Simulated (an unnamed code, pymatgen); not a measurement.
**Powder pattern of CoAgS2**

Space group Pmmm (no. 47), a = 3.3474 Å, b = 3.6940 Å, c = 6.2389 Å.

| site | atom | x | y | z |
| --- | --- | --- | --- | --- |
| 1a | Ag | 0 | 0 | 0 |
| 1h | Co | 1/2 | 1/2 | 1/2 |
| 2r | S | 0 | 1/2 | 0.7265 |

The structure is made up (other elements in a known structure type) and was relaxed with DFT (PBE) in that symmetry; it need not be stable.

Predict the lines for Co Kα (mean) X-rays, λ = 1.79026 Å, 0° to 70° (all lines), with no thermal factor.

```csv
2θ (°),d (Å),I,hkl
16.498,6.2389,10.7,001
28.047,3.6940,0.9,010
31.021,3.3473,23.6,100
32.713,3.1786,100.0,011
33.351,3.1194,16.8,002
35.333,2.9496,64.9,101
42.308,2.4805,17.3,110
44.120,2.3833,16.3,012
45.704,2.3050,8.3,111
46.188,2.2821,0.1,102
50.990,2.0796,2.5,003
54.910,1.9415,73.6,112
57.977,1.8470,15.9,020
59.201,1.8122,11.5,013
60.720,1.7710,0.8,021
60.893,1.7665,19.6,103
64.665,1.6737,11.3,200
67.218,1.6172,4.7,120
67.248,1.6165,0.6,201
68.346,1.5936,0.4,113
68.557,1.5893,4.4,022
69.753,1.5654,17.4,121
```

The strongest lines are 011 at 32.71°, 112 at 54.91° and 101 at 35.33°. These are simulated lines (pymatgen; kinematic powder X-ray diffraction, neutral independent atoms without anomalous dispersion, Lorentz-polarisation factor of an unpolarised beam without monochromator).

Intensity goes as |F|² × multiplicity × Lorentz-polarisation factor, with F = Σ f exp(−B s²) × Σ exp 2πi(hx + ky + lz) over the elements, s = sin θ/λ (f in electrons):

| hkl | s (Å⁻¹) | Ag: f·T × phase sum | Co: f·T × phase sum | S: f·T × phase sum | abs F | m | LP | I |
| --- | --- | --- | --- | --- | --- | --- | --- | --- |
| 011 | 0.157 | 40.74 × (1.00) | 22.64 × (1.00) | 12.35 × (0.29) | 67.0 | 4 | 22.4 | 100.0 |
| 102 | 0.219 | 37.02 × (1.00) | 20.43 × (-1.00) | 10.63 × (-1.91) | 3.8 | 4 | 10.5 | 0.1 |
| 001 | 0.080 | 44.93 × (1.00) | 25.43 × (-1.00) | 14.76 × (-0.29) | 15.2 | 2 | 94.2 | 10.7 |

For 011, |F| is 76 % of what all atoms in phase would give; for 102 it is 5 %.

Q: Which lines appear with neutrons of λ = 1.5402 Å between 10° and 65°, and how strong are they (the 25 strongest lines; isotropic B of 0.61 Å² (Ag), 0.8 Å² (Co) and 0.9 Å² (S))?

| 2θ (°) | d (Å) | I | hkl |
| --- | --- | --- | --- |
| 14.181 | 6.2389 | 9.2 | 001 |
| 24.066 | 3.6940 | 2.4 | 010 |
| 26.602 | 3.3474 | 32.5 | 100 |
| 28.042 | 3.1786 | 60.4 | 011 |
| 28.585 | 3.1194 | 3.1 | 002 |
| 30.269 | 2.9496 | 34.9 | 101 |
| 36.175 | 2.4805 | 3.3 | 110 |
| 37.703 | 2.3833 | 31.1 | 012 |
| 39.036 | 2.3050 | 13.7 | 111 |
| 39.444 | 2.2821 | 1.3 | 102 |
| 43.469 | 2.0796 | 5.2 | 003 |
| 46.738 | 1.9415 | 100.0 | 112 |
| 49.284 | 1.8470 | 23.4 | 020 |
| 50.296 | 1.8122 | 8.3 | 013 |
| 51.549 | 1.7710 | 1.6 | 021 |
| 51.692 | 1.7665 | 25.5 | 103 |
| 54.790 | 1.6737 | 19.2 | 200 |
| 56.876 | 1.6172 | 15.1 | 120 |
| 56.900 | 1.6165 | 1.3 | 201 |
| 57.966 | 1.5893 | 1.7 | 022 |
| 58.937 | 1.5654 | 19.9 | 121 |
| 59.174 | 1.5597 | 14.5 | 004 |
| 62.666 | 1.4809 | 26.3 | 211 |
| 62.956 | 1.4748 | 1.5 | 202 |
| 64.877 | 1.4357 | 0.9 | 122 |

The strongest lines are 112 at 46.74°, 011 at 28.04° and 101 at 30.27°. These are simulated lines (pymatgen; kinematic powder neutron diffraction, constant wavelength, bound coherent scattering lengths of natural elements, Lorentz factor 1/(sin² θ cos θ), nuclear scattering alone).

Scattering powers: Ag Z = 47, b = 5.922 fm, Co Z = 27, b = 2.49 fm and S Z = 16, b = 2.847 fm.

What the underlying runs cost (CoAgS2), all on 4 threads of AMD EPYC 9B45 (Zen 5), shared host:

| program | run | level | atoms | k-mesh | cutoff | wall time |
| --- | --- | --- | --- | --- | --- | --- |
| pymatgen | X-ray powder pattern | – | – | – | – | 0.91 s |
| pymatgen | neutron powder pattern | – | – | – | – | 0.79 s |
| unnamed code | cell relaxation | PBE, spin-polarised | 4 | 8×7×5 | 420 eV | 9.3 s |

[Logs are printed without paths, hosts, clocks, repeated set-up lines and the standing remarks that a program may print on its own settings, such as how far it seeks lower states.]

[A formula made up here can match a known compound.]
